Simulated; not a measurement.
## Amorphous P2O5: valence band and core levels

Aim: make a small model of amorphous P2O5 and see how disorder spreads its core levels and valence spectrum.

Calculated with an electronic-structure code; DFT, PBEsol, plane-wave PAW, default files, scalar-relativistic.

## (1) Starting point

The cell holds 28 atoms: 8 P and 20 O. Its edges and angles: a = 7.429 Å, b = 7.429 Å, c = 7.429 Å, α = 90.0°, β = 90.0°, γ = 90.0°. How the cell was made: glass; density 2.3 g/cm³; hottest run set to 2200 K; random start, relaxed, three short dynamics runs, relaxed.

## (2) Relaxation

Random starting positions are first pushed apart, with loose settings.

Contents of input.yaml:

```yaml
crystal:
  lattice:
    - [7.4285031049, 0.0, 0.0]
    - [0.0, 7.4285031049, 0.0]
    - [0.0, 0.0, 7.4285031049]
  atoms:
    - { symbol: P, position: [0.9430561056, 0.5113275528, 0.9762437057] }
    - { symbol: P, position: [0.0808360239, 0.607355832, 0.3764865844] }
    - { symbol: P, position: [0.801901207, 0.1745278161, 0.8716352742] }
    - { symbol: P, position: [0.5439414008, 0.9022150797, 0.4771535238] }
    - { symbol: P, position: [0.4304962777, 0.7889467175, 0.9841529999] }
    - { symbol: P, position: [0.1776925858, 0.6088516168, 0.7048647456] }
    - { symbol: P, position: [0.4978675988, 0.493619834, 0.5002261893] }
    - { symbol: P, position: [0.1707298194, 0.2213516599, 0.9625074113] }
    - { symbol: O, position: [0.8842230516, 0.3822918262, 0.7394732431] }
    - { symbol: O, position: [0.0419680372, 0.9150572012, 0.5371708512] }
    - { symbol: O, position: [0.8202678035, 0.2759382576, 0.3761238132] }
    - { symbol: O, position: [0.3480437189, 0.9724396677, 0.4294598829] }
    - { symbol: O, position: [0.4996927405, 0.95597893, 0.9031955884] }
    - { symbol: O, position: [0.3950105103, 0.3073579197, 0.8070479361] }
    - { symbol: O, position: [0.1074715899, 0.3921889137, 0.8764338172] }
    - { symbol: O, position: [0.9176424148, 0.2334762687, 0.0787201505] }
    - { symbol: O, position: [0.7877274985, 0.6217780654, 0.2375048176] }
    - { symbol: O, position: [0.5058931942, 0.0714182221, 0.7000873205] }
    - { symbol: O, position: [0.3354824998, 0.6340865264, 0.5682609351] }
    - { symbol: O, position: [0.6171147571, 0.0633796207, 0.225141601] }
    - { symbol: O, position: [0.0719045608, 0.3832978498, 0.4810084938] }
    - { symbol: O, position: [0.5003297121, 0.597465841, 0.9348783961] }
    - { symbol: O, position: [0.693893127, 0.3226172175, 0.7552872255] }
    - { symbol: O, position: [0.182980806, 0.2848126024, 0.2919408223] }
    - { symbol: O, position: [0.2861330539, 0.5017994027, 0.8984547502] }
    - { symbol: O, position: [0.1129725553, 0.8969057816, 0.9697327317] }
    - { symbol: O, position: [0.084894457, 0.9398241869, 0.2414614868] }
    - { symbol: O, position: [0.9631421219, 0.2320746092, 0.5353848648] }
kpoints:
  mp_grid: { grid: [1, 1, 1] }
scf:
  occupations: { method: fermi_dirac, width: 0.1 }
  n_extra_bands: 20
hamiltonian:
  xc: pbesol
  pseudopotentials: { kind: paw }
output:
  forces: true
basis:
  ecutwfc: 320
relax:
  f_tol: 0.2
  max_steps: 25
```

Run with:

```bash
> dft run input.yaml --threads 8 --pin off --max-ram 40960MiB --backend cuda --events-out ev --progress --plain --runs-dir out
```

Numbers of over 12 decimals in the logs are rounded to 6 here.

What it wrote:

```text
Warning: basis.ecutwfc = 320 eV is below the records' recommended 420 eV, and the density's cutoff is lower with it unless basis.ecutrho_ratio is high enough to keep the records' density cutoff: compare with a run at a higher cutoff
The last accepted step is kept in <dir> (removed where the run ends without a failure and the disk answers)
scf.n_extra_bands = 20 over 80 filled bands (N_el = 160.0): the run solves 100 bands
Engine: dft, aarch64-unknown-linux-gnu
Pseudopotentials: kind: paw
Pseudopotential: P, paw, valence charge 5, recommended cutoff 420 eV (normal), P.paw
Pseudopotential: O, paw, valence charge 6, recommended cutoff 420 eV (normal), O.paw
Functional definition: PBEsol
  exchange = pbesol_x
  correlation = pbesol_c
[...]
Crystal: 28 atoms, lattice volume = 409.925 Å³
Basis set: ecut = 320 eV, 5377 PW (Γ), exchange–correlation on 90×90×90 points (8 copies of the dense FFT grid, shifted against one another)
Bands: 100, of which v1, the nominal top of the filled ones, is band 80 counted from 1 (79 counted from 0)
Symmetry: 1 space group operations
Space group: P1 (ITA 1), of the structure as read, at distance tolerance 7.4e-5 Å
k-points: 1
Non-local potential: P, projectors of the file, l = 0: 2, l = 1: 2, l = 2: 2
Non-local potential: O, projectors of the file, l = 0: 2, l = 1: 2, l = 2: 1
PAW form: soft (Blöchl's): semilocal exchange-correlation on the pseudo side does not see the compensation charge
PAW frozen core: P, regenerated for the run's functional, and the local potential with it (the file was generated under x = pbe(κ = 0.804, μ = 0.219515), c = pbe(β = 0.066725))
PAW frozen core: O, regenerated for the run's functional, and the local potential with it (the file was generated under x = pbe(κ = 0.804, μ = 0.219515), c = pbe(β = 0.066725))
PAW one-centre angular grid: P, 110 points (default); XC on 64 Gauss nodes
PAW one-centre angular grid: O, 110 points (default); XC on 64 Gauss nodes
Initial density: superposition of atomic densities (neutral atoms: chi_scale 0, normalization atom), corrected by the library's trained network
Initial wavefunctions: pseudopotential atomic-orbital guess
[...]
Functional: x = pbesol(κ = 0.804, μ = 0.123457), c = pbesol(β = 0.046)
SCF iter   1: F=—  HF=-17062.438362 eV  |F-HF|=—  |Δ(HF+E_count)|=         —  Δρ=3.74e-2  dr2=8.03e0  ethr=1.77e-3  ⟨swp⟩=7.0  Hψ=472  notcnv=0
preconditioner: auto → LDOS  [metal: Δε(μ)=0.055 eV  Ē_g=9.396 eV  σ=0.100 eV  W_gap=0.14  n_scr=80 (ndim 8)  ℏωp=22.9 eV  f_vac=0.106  D(μ)=17.54/eV (n_scr^D=146)  β→1.0]
SCF iter   2: F=—  HF=-17062.200574 eV  |F-HF|=—  |Δ(HF+E_count)|=   2.38e-1  Δρ=3.07e-2  dr2=4.41e0  ethr=1.77e-3  ⟨swp⟩=3.0  Hψ=228  notcnv=0
[...]
SCF iter   9: F=-17061.691283 eV  HF=-17061.691309 eV  |F-HF|=2.52e-5  |Δ(HF+E_count)|=   5.90e-7  Δρ=8.25e-5  dr2=3.16e-5  ethr=6.25e-8  ⟨swp⟩=3.0  Hψ=344  notcnv=0
SCF 1 converged in 9 iterations: F = -17061.691283 eV  dr2 = 3.16e-5
[...]
relax step   1: F+E_penalty+E_count = -17061.69128346 eV  Δ(F+E_penalty+E_count) = +0.000e0 eV  max|allowed force component| = 8.193e0 eV/Å  Δτ_max = 0.0000 Å  (9 SCF iters, dr2 threshold 1.00e-4 eV, accepted)
[...]
relax step   2: F+E_penalty+E_count = -17069.72388001 eV  Δ(F+E_penalty+E_count) = -8.033e0 eV  max|allowed force component| = 4.154e0 eV/Å  Δτ_max = 0.1937 Å  (9 SCF iters, dr2 threshold 1.00e-4 eV, accepted)
[...]
relax step   7: F+E_penalty+E_count = -17094.06576893 eV  Δ(F+E_penalty+E_count) = -4.156e0 eV  max|allowed force component| = 3.373e0 eV/Å  Δτ_max = 0.1958 Å  (9 SCF iters, dr2 threshold 1.00e-4 eV, accepted)
[...]
relax step  17: F+E_penalty+E_count = -17110.45904091 eV  Δ(F+E_penalty+E_count) = -1.621e0 eV  max|allowed force component| = 2.299e0 eV/Å  Δτ_max = 0.1964 Å  (9 SCF iters, dr2 threshold 1.00e-4 eV, accepted)
[...]
relax step  25: F+E_penalty+E_count = -17118.98657974 eV  Δ(F+E_penalty+E_count) = -6.747e-1 eV  max|allowed force component| = 9.687e-1 eV/Å  Δτ_max = 0.1915 Å  (14 SCF iters, accepted)
Step failed. What follows is not a result of the run: it is the report of the last solve that finished, which converged after 14 SCF iterations.
Free energy (F): -17118.986580 eV
Harris-Foulkes:  -17118.986580 eV  (|F-HF|=1.09e-8)
Internal energy: -17118.958568 eV  (E = F + TS)
E sigma→0 (E₀):  -17118.972574 eV
Entropy (-TS):   -0.028012 eV (-1.000 meV/atom)
Fermi energy:    2.951353 eV
--- Per-component energies (eV) ---
  E_band       = -1004.852438
  E_kinetic    = 4142.920369
  E_local      = -11774.134687  (includes V_loc(G=0)·N_el)
  E_nonlocal   = 1188.117410
  E_hartree    = 4282.579514
  E_xc         = -1951.808001
  E_vxc        = -2362.715980  (∫ρ·V_xc dr)
  E_paw        = -7468.282222  (= ΣΔE_a)
  E_vpaw       = -764.321115  (= ΣTr[D̂ρ^β])
  E_aug_tail   = 0.124922  (compensation charges beyond the density's cutoff)
  E_ewald      = -5539.550400
  E_core_change = 1.074527  (= ΣΔE_core)
  E_smearing   = -0.028012  (= −TS)
  E_closure    = 0.000000  (closes the sum)
  Σ components = -17118.986580   (vs F -17118.986580, Δ=0.00e0)
--- Forces (eV/Å), atoms counted from 1 ---
  atom   1  P      0.09313856     0.42575046    -0.53630231
  atom   2  P     -0.46090445     0.66360069    -0.80493841
  atom   3  P     -0.00226730    -0.20094730    -0.46003272
  atom   4  P     -0.16392756    -0.21933201    -0.79945643
  atom   5  P      0.07693107     0.11490229    -0.55766854
  atom   6  P     -0.16190312     0.40093036     0.91453677
  atom   7  P      0.45065374     0.50075678     0.49939289
  atom   8  P     -0.96869649    -0.14161964    -0.85636806
[...]
atom  25  O      0.20066948     0.06410923    -0.29875544
  atom  26  O     -0.09548776     0.09063577     0.12493546
  atom  27  O      0.06474321     0.09641276    -0.00285086
  atom  28  O      0.47829955    -0.13536621    -0.01446428
  max |Σ_I F_I| component: 3.65e-5 eV/Å
End of that report.
this run last wrote the structure of step 25 to <dir>
Error: geometry relaxation did not converge after 25 steps: max|allowed force component| = 9.69e-1 eV/Å (threshold 2.0e-1). Raise `relax.max_steps` over both its present limit and 25, loosen `relax.f_tol`, or start from a geometry closer to equilibrium. Where this run's directory can be resumed (`checkpoint.write`), a resume goes on for up to `relax.max_steps` more
```

Elapsed: 7.4 s, on 1 × NVIDIA GB200 with 8 threads of Arm Neoverse V2, shared host; peak memory 1.1 GiB.

The run stopped without converging, so none of its numbers is a property of the system.

The program's message: “Error: geometry relaxation did not converge after 25 steps: max|allowed force component| = 9.69e-1 eV/Å (threshold 2.0e-1). Raise `relax.max_steps` over both its present limit and 25, loosen `relax.f_ …”

[end of part 1 of 7]

[Logs are printed without paths, hosts, clocks, repeated set-up lines and the standing remarks that a program may print on its own settings, such as how far it seeks lower states.]

[Hosts, paths, dates, database ids (printed as entryN), source tags and the programs' standing remarks are cut or masked in the printed files.]

[Maps of the electrostatic potential energy from the program leave out the sawtooth potential of an applied field or a dipole correction, so their vacuum need not be flat; work functions include it.]
